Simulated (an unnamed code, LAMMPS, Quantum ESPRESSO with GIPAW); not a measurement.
# 29Si and 11B NMR of a model of borosilicate glass

Aim: build a small model, relax it by DFT, and compute the NMR parameters of every atom, sorted by its surroundings. The system is a borosilicate glass of 37 atoms, Si7B4K2Li2O22.

### Step 1. A classical quench

A disordered network takes many picoseconds of dynamics to form, which is cheap only with a classical potential.

7 SiO2, 2 B2O3, 1 Li2O and 1 K2O are placed at random in a cube, melted at 3000 K and cooled at 100 K/ps under a pair potential with partial charges, then annealed from 600 K and put through a short minimisation. The parameters are a working set for making starting structures, not a validated force field for this composition.

glass.data reads:

```
glass

37 atoms
5 atom types

0 8.0952 xlo xhi
0 8.0952 ylo yhi
0 8.0952 zlo zhi

Masses

1 28.085 # Si
2 10.810 # B
3 6.940 # Li
4 39.098 # K
5 15.999 # O

Atoms # charge

1 1 1.8900 8.0323 1.2687 7.4794
2 1 1.8900 2.7925 2.4010 0.5518
3 1 1.8900 7.4792 0.0976 4.2791
4 1 1.8900 5.5522 3.8518 2.7207
5 1 1.8900 0.8198 4.4781 5.6382
6 1 1.8900 7.1692 4.3177 6.8021
7 1 1.8900 6.8578 1.0175 0.9893
8 2 1.4175 2.6444 7.5153 7.8891
9 2 1.4175 1.0696 2.1279 0.9149
10 2 1.4175 5.0103 6.0640 1.6483
11 2 1.4175 2.2023 0.5476 6.2972
12 3 0.4725 4.0257 7.9027 6.6207
13 3 0.4725 1.1646 5.2254 3.3919
14 4 0.4725 2.4689 6.3607 4.3552
15 4 0.4725 3.1590 8.0104 4.0464
16 5 -0.9450 4.6607 2.3081 6.9166
17 5 -0.9450 7.2955 5.5494 4.7998
18 5 -0.9450 6.7882 6.6853 3.0542
19 5 -0.9450 5.7224 5.6037 7.7542
20 5 -0.9450 7.9666 7.4912 0.3225
21 5 -0.9450 1.0875 5.7549 8.0659
22 5 -0.9450 5.8316 4.4717 4.8141
23 5 -0.9450 7.3264 3.6736 3.3072
24 5 -0.9450 3.3957 3.7846 3.2913
[... 10 lines left out ...]
35 5 -0.9450 5.6503 2.3880 0.3274
36 5 -0.9450 4.3488 1.4131 2.7031
37 5 -0.9450 1.5196 4.3066 1.0869
```

in.glass reads:

```
units metal
atom_style charge
boundary p p p
read_data glass.data
pair_style hybrid/overlay coul/dsf 0.25 8.0 buck 7.0 pedone 4.0
pair_coeff * * coul/dsf
pair_coeff 1 1 pedone 0.0 1.0 1.0 20.0 # short-range wall
pair_coeff 1 2 buck 337.7 0.29 0.0 # Si-B
pair_coeff 1 2 pedone 0.0 1.0 1.0 20.0 # short-range wall
pair_coeff 1 3 pedone 0.0 1.0 1.0 20.0 # short-range wall
pair_coeff 1 4 pedone 0.0 1.0 1.0 20.0 # short-range wall
pair_coeff 1 5 buck 50306.1 0.161 46.2978 # Si-O
pair_coeff 1 5 pedone 0.0 1.0 1.0 0.3 # short-range wall
pair_coeff 2 2 buck 484.4 0.35 0.0 # B-B
pair_coeff 2 2 pedone 0.0 1.0 1.0 20.0 # short-range wall
pair_coeff 2 3 pedone 0.0 1.0 1.0 20.0 # short-range wall
pair_coeff 2 4 pedone 0.0 1.0 1.0 20.0 # short-range wall
pair_coeff 2 5 buck 206941.81 0.124 35.0018 # B-O
pair_coeff 2 5 pedone 0.0 1.0 1.0 0.3 # short-range wall
pair_coeff 3 3 pedone 0.0 1.0 1.0 20.0 # short-range wall
pair_coeff 3 4 pedone 0.0 1.0 1.0 20.0 # short-range wall
pair_coeff 3 5 buck 41051.94 0.151 0.0 # Li-O
pair_coeff 3 5 pedone 0.0 1.0 1.0 0.3 # short-range wall
pair_coeff 4 4 pedone 0.0 1.0 1.0 20.0 # short-range wall
pair_coeff 4 5 buck 2284.77 0.29 0.0 # K-O
pair_coeff 4 5 pedone 0.0 1.0 1.0 0.3 # short-range wall
pair_coeff 5 5 buck 9022.79 0.265 85.0921 # O-O
pair_coeff 5 5 pedone 0.0 1.0 1.0 30.0 # short-range wall
neigh_modify every 1 delay 0 check yes one 4000
minimize 1e-6 1e-6 300 3000
reset_timestep 0
timestep 0.001
velocity all create 3000 4050 mom yes rot yes
thermo_style custom step temp pe press vol density
thermo 5000
fix 1 all nvt temp 3000 3000 0.1
run 20000
unfix 1
timestep 0.002
thermo 1125
dump 1 all custom 2700 quench.dump id type xs ys zs
dump_modify 1 sort id
fix 2 all nvt temp 3000 300 0.1
run 13500
unfix 2
undump 1
thermo 2500
fix 3 all nvt temp 600 300 0.1
run 15000
unfix 3

minimize 1e-10 1e-8 2000 20000
write_dump all custom final.dump id type xs ys zs modify sort id
```

The run is started by

```sh
$ lmp -in in.glass -log none -nocite
```

Numbers of over 12 decimals in the logs are rounded to 6 here.

Output:

```text
LAMMPS
  orthogonal box = (0 0 0) to (8.0952 8.0952 8.0952)
  37 atoms
   Step          Temp          E_pair         E_mol          TotEng         Press
         0   0             -79.740269      0             -79.740269      509322.37
       197   0             -381.07043      0             -381.07043     -26432.129
Loop on 1 procs for 197 steps with 37 atoms
Minimization stats:
  Stopping criterion = energy tolerance
  Energy initial, next-to-last, final =
     -79.740269   -381.07019922204  -381.070426364878
   Step          Temp          PotEng         Press          Volume        Density
         0   3000          -381.07043      1675.5344      530.49678      2.1406809
      5000   2717.9133     -372.7442      -9860.1268      530.49678      2.1406809
     10000   2809.7761     -366.11001      16280.294      530.49678      2.1406809
     15000   3118.9932     -375.37218      79050.822      530.49678      2.1406809
     20000   2722.2575     -368.66726      39160.191      530.49678      2.1406809
Loop on 1 procs for 20000 steps with 37 atoms
   Step          Temp          PotEng         Press          Volume        Density
     20000   2722.2575     -368.66726      39160.191      530.49678      2.1406809
     20250   3119.1102     -371.17767      25029.873      530.49678      2.1406809
     21375   3041.1226     -369.8056       42615.657      530.49678      2.1406809
     22500   2582.2153     -371.07217      16413.792      530.49678      2.1406809
     23625   2878.7883     -370.72949     -35282.86       530.49678      2.1406809
     24750   2212.5649     -374.95674     -5892.1082      530.49678      2.1406809
     25875   1643.9758     -376.67495      12015.671      530.49678      2.1406809
     27000   1583.6073     -379.42439      3545.0249      530.49678      2.1406809
     28125   1387.514      -379.73612     -6029.4749      530.49678      2.1406809
     29250   1114.7218     -382.2807      -8120.7622      530.49678      2.1406809
     30375   1103.7026     -383.31891      5287.2898      530.49678      2.1406809
     31500   885.6059      -383.71149     -31259.681      530.49678      2.1406809
     32625   393.25383     -385.69946     -16613.472      530.49678      2.1406809
     33500   300.61945     -386.16159     -30002.006      530.49678      2.1406809
Loop on 1 procs for 13500 steps with 37 atoms
   Step          Temp          PotEng         Press          Volume        Density
     33500   300.61945     -386.16159     -30002.006      530.49678      2.1406809
     35000   595.69198     -383.87823     -5886.5299      530.49678      2.1406809
     37500   416.92678     -384.97432      13487.312      530.49678      2.1406809
     40000   438.55069     -385.05098     -19880.559      530.49678      2.1406809
     42500   448.9252      -384.92248     -4186.1954      530.49678      2.1406809
     45000   298.74935     -385.54748     -9104.914       530.49678      2.1406809
     47500   327.09235     -385.89903     -12777.373      530.49678      2.1406809
     48500   343.01973     -385.95132     -26709.231      530.49678      2.1406809
Loop on 1 procs for 15000 steps with 37 atoms
   Step          Temp          PotEng         Press          Volume        Density
     48500   343.01973     -385.95132     -26709.231      530.49678      2.1406809
     48550   343.01973     -387.42346     -21684.203      530.49678      2.1406809
Loop on 1 procs for 50 steps with 37 atoms
Minimization stats:
  Stopping criterion = linesearch alpha is zero
  Energy initial, next-to-last, final =
     -385.951316715251  -387.423463507921  -387.423463507921
```

### Step 2. DFT relaxation

Shieldings move by ppm for hundredths of an ångström, so the atoms must first be relaxed by DFT. Cell and atoms are free.

This step: DFT, PBE, plane waves, PAW, scalar-relativistic, relaxation; PAW set soft_1 (unnamed code).

input.yaml reads:

```yaml
crystal:
  lattice:
    - [8.0952, 0.0, 0.0]
    - [0.0, 8.0952, 0.0]
    - [0.0, 0.0, 8.0952]
  atoms:
    - { symbol: Si, position: [0.009822, 0.185621, 0.785729] }
    - { symbol: Si, position: [0.749406, 0.755378, 0.483879] }
    - { symbol: Si, position: [0.855635, 0.367779, 0.478779] }
    - { symbol: Si, position: [0.044602, 0.23088, 0.171084] }
    - { symbol: Si, position: [0.389122, 0.163582, 0.683307] }
    - { symbol: Si, position: [0.686519, 0.950087, 0.820062] }
    - { symbol: Si, position: [0.312266, 0.716618, 0.252741] }
    - { symbol: B, position: [0.565106, 0.181285, 0.378717] }
    - { symbol: B, position: [0.597714, 0.897463, 0.175708] }
    - { symbol: B, position: [0.011464, 0.892301, 0.312585] }
    - { symbol: B, position: [0.358837, 0.376307, 0.212167] }
    - { symbol: K, position: [0.683305, 0.499349, 0.962986] }
    - { symbol: K, position: [0.20409, 0.684192, 0.777479] }
    - { symbol: Li, position: [0.405152, 0.080077, 0.067175] }
    - { symbol: Li, position: [0.484158, 0.50254, 0.53078] }
    - { symbol: O, position: [0.779202, 0.554158, 0.500025] }
    - { symbol: O, position: [0.119532, 0.776821, 0.244974] }
    - { symbol: O, position: [0.496981, 0.338343, 0.306533] }
    - { symbol: O, position: [0.362643, 0.686349, 0.442836] }
    - { symbol: O, position: [0.42218, 0.851092, 0.151047] }
    - { symbol: O, position: [0.328666, 0.536614, 0.160101] }
    - { symbol: O, position: [0.681654, 0.885338, 0.013598] }
    - { symbol: O, position: [0.246907, 0.251242, 0.174987] }
    - { symbol: O, position: [0.676756, 0.818144, 0.663991] }
    - { symbol: O, position: [0.713861, 0.22502, 0.469728] }
    - { symbol: O, position: [0.521838, 0.069003, 0.805769] }
    - { symbol: O, position: [0.963647, 0.357242, 0.306617] }
    - { symbol: O, position: [0.667628, 0.787842, 0.301114] }
    - { symbol: O, position: [0.927726, 0.852134, 0.45735] }
    - { symbol: O, position: [0.1979, 0.119444, 0.743635] }
    - { symbol: O, position: [0.413111, 0.360613, 0.706463] }
    - { symbol: O, position: [0.999628, 0.04625, 0.237098] }
    - { symbol: O, position: [0.966375, 0.322693, 0.643009] }
    - { symbol: O, position: [0.599335, 0.067976, 0.240956] }
    - { symbol: O, position: [0.861591, 0.047994, 0.789741] }
    - { symbol: O, position: [0.00082, 0.260579, 0.97576] }
    - { symbol: O, position: [0.4395, 0.115212, 0.493216] }
  symmetry: { detect: false }
kpoints:
  mp_grid: { grid: [2, 2, 2] }
scf:
  occupations: { method: fermi_dirac, width: 0.05 }
hamiltonian:
  xc: pbe
  pseudopotentials: { kind: paw, paw: { folder: soft_1 } }
output:
  forces: true
  stress: true
relax:
  f_tol: 0.04
  max_steps: 160
  escape_saddle: false
  cell: { stress_tol: 0.4, fix: [] }
```

The run is started by

```sh
$ dft run input.yaml --threads 4 --pin off --max-ram 14336MiB --backend cpu --events-out ev --progress --plain --runs-dir out
```

Output:

```text
Engine: dft, aarch64-unknown-linux-gnu
Pseudopotentials: kind: paw
Pseudopotential: Si, paw, valence charge 4, recommended cutoff 420 eV (normal), soft_1/Si.paw
Pseudopotential: B, paw, valence charge 3, recommended cutoff 420 eV (normal), soft_1/B.paw
Pseudopotential: K, paw, valence charge 9, recommended cutoff 420 eV (normal), soft_1/K.paw
Pseudopotential: Li, paw, valence charge 3, recommended cutoff 420 eV (normal), soft_1/Li.paw
Pseudopotential: O, paw, valence charge 6, recommended cutoff 420 eV (normal), soft_1/O.paw
Functional definition: PBE
  parameter kappa = 0.804
  parameter beta = 0.066725
  exchange = pbe_x(kappa = kappa, mu = beta*pi^2/3)
  correlation = pbe_c(beta = beta)
Crystal: 37 atoms, lattice volume = 530.497 Å³
Basis set: ecut = 420 eV, 10395 PW (Γ), exchange–correlation on 120×120×120 points (8 copies of the dense FFT grid, shifted against one another)
Bands: 135, of which v1, the nominal top of the filled ones, is band 98 counted from 1 (97 counted from 0)
Symmetry: 1 space group operations
k-points: 8
Non-local potential: Si, projectors of the file, l = 0: 2, l = 1: 2, l = 2: 1
Non-local potential: B, projectors of the file, l = 0: 2, l = 1: 2, l = 2: 1
Non-local potential: K, projectors of the file, l = 0: 3, l = 1: 2, l = 2: 2
Non-local potential: Li, projectors of the file, l = 0: 3, l = 1: 2, l = 2: 1
Non-local potential: O, projectors of the file, l = 0: 2, l = 1: 2, l = 2: 1
PAW form: soft (Blöchl's): semilocal exchange-correlation on the pseudo side does not see the compensation charge
PAW one-centre angular grid: Si, 110 points (default); XC on 64 Gauss nodes
PAW one-centre angular grid: B, 110 points (default); XC on 64 Gauss nodes
PAW one-centre angular grid: K, 110 points (default); XC on 64 Gauss nodes
PAW one-centre angular grid: Li, 110 points (default); XC on 96 Gauss nodes
PAW one-centre angular grid: O, 110 points (default); XC on 64 Gauss nodes
Initial density: superposition of atomic densities (chi_scale 0.1, normalization cell, long waves kept (reshape's long-wave potential 0.57 eV rms))
Initial wavefunctions: pseudopotential atomic-orbital guess
Functional: x = pbe(κ = 0.804, μ = 0.219515), c = pbe(β = 0.066725)
SCF iter   1: F=—  HF=-21096.131042 eV  |F-HF|=—  |Δ(HF+E_count)|=         —  Δρ=9.93e-2  dr2=5.47e1  ethr=3.10e-3  ⟨swp⟩=7.9  Hψ=5668  notcnv=0  defer=128
preconditioner: auto → Resta (q_TF=auto, 2.311 Å⁻¹)  ε∞=3.0  [insulator: Δε(μ)=3.532 eV  Ē_g=15.823 eV  σ=0.050 eV  W_gap=1.00  n_scr=92 (ndim 8)  ℏωp=22.1 eV  f_vac=0.072  D(μ)=0.00/eV (n_scr^D=0)  ε∞_Penn≈3.0]
SCF iter   2: F=—  HF=-21081.476575 eV  |F-HF|=—  |Δ(HF+E_count)|=    1.47e1  Δρ=3.88e-2  dr2=6.54e0  ethr=3.10e-3  ⟨swp⟩=3.1  Hψ=2131  notcnv=0  defer=244
SCF iter   3: F=—  HF=-21080.135551 eV  |F-HF|=—  |Δ(HF+E_count)|=    1.34e0  Δρ=1.71e-2  dr2=2.01e0  ethr=3.10e-3  ⟨swp⟩=2.4  Hψ=1392  notcnv=0  defer=251
SCF iter   4: F=—  HF=-21079.741390 eV  |F-HF|=—  |Δ(HF+E_count)|=   3.94e-1  Δρ=5.79e-3  dr2=1.73e-1  ethr=1.03e-3  ⟨swp⟩=4.2  Hψ=1861  notcnv=0  defer=256
SCF iter   5: F=—  HF=-21079.738722 eV  |F-HF|=—  |Δ(HF+E_count)|=   2.67e-3  Δρ=3.50e-3  dr2=5.82e-2  ethr=8.81e-5  ⟨swp⟩=2.9  Hψ=1844  notcnv=0  defer=255
SCF iter   6: F=—  HF=-21079.734329 eV  |F-HF|=—  |Δ(HF+E_count)|=   4.39e-3  Δρ=6.98e-4  dr2=3.70e-3  ethr=2.97e-5  ⟨swp⟩=2.4  Hψ=1522  notcnv=0  defer=252
SCF iter   7: F=—  HF=-21079.736278 eV  |F-HF|=—  |Δ(HF+E_count)|=   1.95e-3  Δρ=3.44e-4  dr2=5.28e-4  ethr=1.89e-6  ⟨swp⟩=2.0  Hψ=1422  notcnv=0  defer=252
SCF iter   8: F=—  HF=-21079.736305 eV  |F-HF|=—  |Δ(HF+E_count)|=   2.65e-5  Δρ=1.05e-4  dr2=5.30e-5  ethr=2.70e-7  ⟨swp⟩=2.0  Hψ=1494  notcnv=0  defer=252
SCF iter   9: F=—  HF=-21079.736243 eV  |F-HF|=—  |Δ(HF+E_count)|=   6.13e-5  Δρ=3.17e-5  dr2=5.80e-6  ethr=2.70e-8  ⟨swp⟩=2.0  Hψ=1672  notcnv=0  defer=252
[...]
Internal energy: -21082.627362 eV  (E = F + TS)
E sigma→0 (E₀):  -21082.627362 eV
Fermi energy:    5.151990 eV
--- Per-component energies (eV) ---
  E_band       = -1167.941184
  E_kinetic    = 4814.658572
  E_local      = -13351.587371  (includes V_loc(G=0)·N_el)
  E_nonlocal   = 1324.177505
  E_hartree    = 5001.258934
  E_xc         = -2399.294361
  E_vxc        = -2864.282794  (∫ρ·V_xc dr)
  E_paw        = -9105.207877  (= ΣΔE_a)
  E_vpaw       = -1093.441885  (= ΣTr[D̂ρ^β])
  E_aug_tail   = 0.018365  (compensation charges beyond the density's cutoff)
  E_ewald      = -7366.651129
  E_smearing   = -0.000000  (= −TS)
  E_closure    = -0.000000  (closes the sum)
  Σ components = -21082.627362   (vs F -21082.627362, Δ=0.00e0)
--- Forces (eV/Å), atoms counted from 1 ---
  atom   1  Si     0.02179171    -0.00496614    -0.00813444
  atom   2  Si    -0.01285575    -0.00096385    -0.01511439
  atom   3  Si    -0.00471095    -0.00396107     0.00366216
  atom   4  Si     0.01186498    -0.00792915     0.00216641
  atom   5  Si     0.00095990    -0.00574202    -0.00515174
  atom   6  Si     0.00379380     0.01006538    -0.00952540
  atom   7  Si    -0.00168140    -0.00562430     0.01082208
  atom   8  B      0.01106644     0.00704392    -0.01901976
  atom   9  B     -0.02614120    -0.01666113     0.02825518
  atom  10  B      0.01953645     0.01073058    -0.00254918
  atom  11  B     -0.00269297    -0.00612949     0.02046468
  atom  12  K     -0.00177828    -0.00015269     0.00271660
  atom  13  K      0.00229242    -0.00097048     0.00196379
  atom  14  Li     0.00272315    -0.00057475     0.00060527
[...]
atom  33  O      0.00048010    -0.00786683    -0.00101249
  atom  34  O      0.00057397    -0.01300875    -0.00376163
  atom  35  O     -0.02715204     0.02151326     0.00816499
  atom  36  O     -0.00402911    -0.01058236    -0.00275003
  atom  37  O      0.00839710     0.00299006     0.00278912
  max |Σ_I F_I| component: 3.06e-5 eV/Å
--- Stress (GPa, compression-positive) ---
       -0.173889       0.022684       0.036049
        0.022681      -0.164558       0.028423
        0.036063       0.028421      -0.240370
  P = ⅓ Tr σ = -0.1929 GPa (-1.929 kbar)
--- Relaxed structure (17 steps of the walk, 17 accepted, 1 SCFs on fresh bases) ---
  F+E_penalty+E_count = -21082.62736184 eV   max|allowed force component| = 2.826e-2 eV/Å   (the final SCF, on the basis selected at the relaxed cell)
  cell:  # Å, volume = 487.0263 Å³
    - [8.009806, 0.043585, 0.148121]
    - [0.043585, 7.997065, 0.122454]
    - [0.148121, 0.122454, 7.608074]
  atoms:
    - { symbol: Si, position: [0.021604, 0.181798, 0.784742] }
    - { symbol: Si, position: [0.764453, 0.752106, 0.496707] }
    - { symbol: Si, position: [0.849025, 0.363368, 0.474658] }
    - { symbol: Si, position: [0.046610, 0.239120, 0.170984] }
    - { symbol: Si, position: [0.404763, 0.186095, 0.694564] }
    - { symbol: Si, position: [0.700847, 0.952629, 0.835266] }
    - { symbol: Si, position: [0.299959, 0.709738, 0.251575] }
    - { symbol: B, position: [0.557435, 0.182394, 0.367137] }
    - { symbol: B, position: [0.597729, 0.897871, 0.190845] }
    - { symbol: B, position: [0.019434, 0.892948, 0.302238] }
    - { symbol: B, position: [0.354698, 0.381042, 0.201133] }
    - { symbol: K, position: [0.655944, 0.512964, 0.957019] }
    - { symbol: K, position: [0.200516, 0.651202, 0.764718] }
    - { symbol: Li, position: [0.397768, 0.068899, 0.066388] }
    - { symbol: Li, position: [0.477872, 0.497944, 0.509780] }
    - { symbol: O, position: [0.767831, 0.545881, 0.525120] }
    - { symbol: O, position: [0.114969, 0.791099, 0.198201] }
    - { symbol: O, position: [0.498457, 0.356136, 0.287656] }
    - { symbol: O, position: [0.321183, 0.661303, 0.451899] }
    - { symbol: O, position: [0.424303, 0.844755, 0.147618] }
    - { symbol: O, position: [0.310730, 0.535363, 0.130399] }
    - { symbol: O, position: [0.704440, 0.863487, 0.028379] }
    - { symbol: O, position: [0.252696, 0.244242, 0.169695] }
    - { symbol: O, position: [0.685276, 0.806349, 0.689070] }
    - { symbol: O, position: [0.708589, 0.223732, 0.466789] }
    - { symbol: O, position: [0.535621, 0.077998, 0.828196] }
    - { symbol: O, position: [0.960038, 0.385209, 0.288763] }
    - { symbol: O, position: [0.654307, 0.789281, 0.331422] }
    - { symbol: O, position: [0.950168, 0.832522, 0.461821] }
[...]
- { symbol: O, position: [0.982544, 0.320175, 0.629466] }
    - { symbol: O, position: [0.590945, 0.077683, 0.219250] }
    - { symbol: O, position: [0.885070, 0.034038, 0.787090] }
    - { symbol: O, position: [-0.011590, 0.280856, 0.970513] }
    - { symbol: O, position: [0.429178, 0.121443, 0.494272] }
[key lines of the parts left out:]
SCF converged after 5 iterations
Free energy (F): -21082.627362 eV
```

Elapsed: 3.2 min, on 4 threads of Arm Neoverse V1, shared host; peak memory 1.9 GiB.

[end of part 1 of 3]

[Banner, clock, file and message-heading lines were taken out of the pw.x and gipaw.x logs.]

[Logs are printed without paths, hosts, clocks, repeated set-up lines and the standing remarks that a program may print on its own settings, such as how far it seeks lower states.]

[Hosts, paths, dates, database ids (printed as entryN), source tags and the programs' standing remarks are cut or masked in the printed files.]

[Where a shifted k mesh is named, it is that of the shielding runs; field gradients and relaxations by the unnamed code can have run on the unshifted mesh.]

[This study's Quantum ESPRESSO runs used a patched development version (8.0dev).]
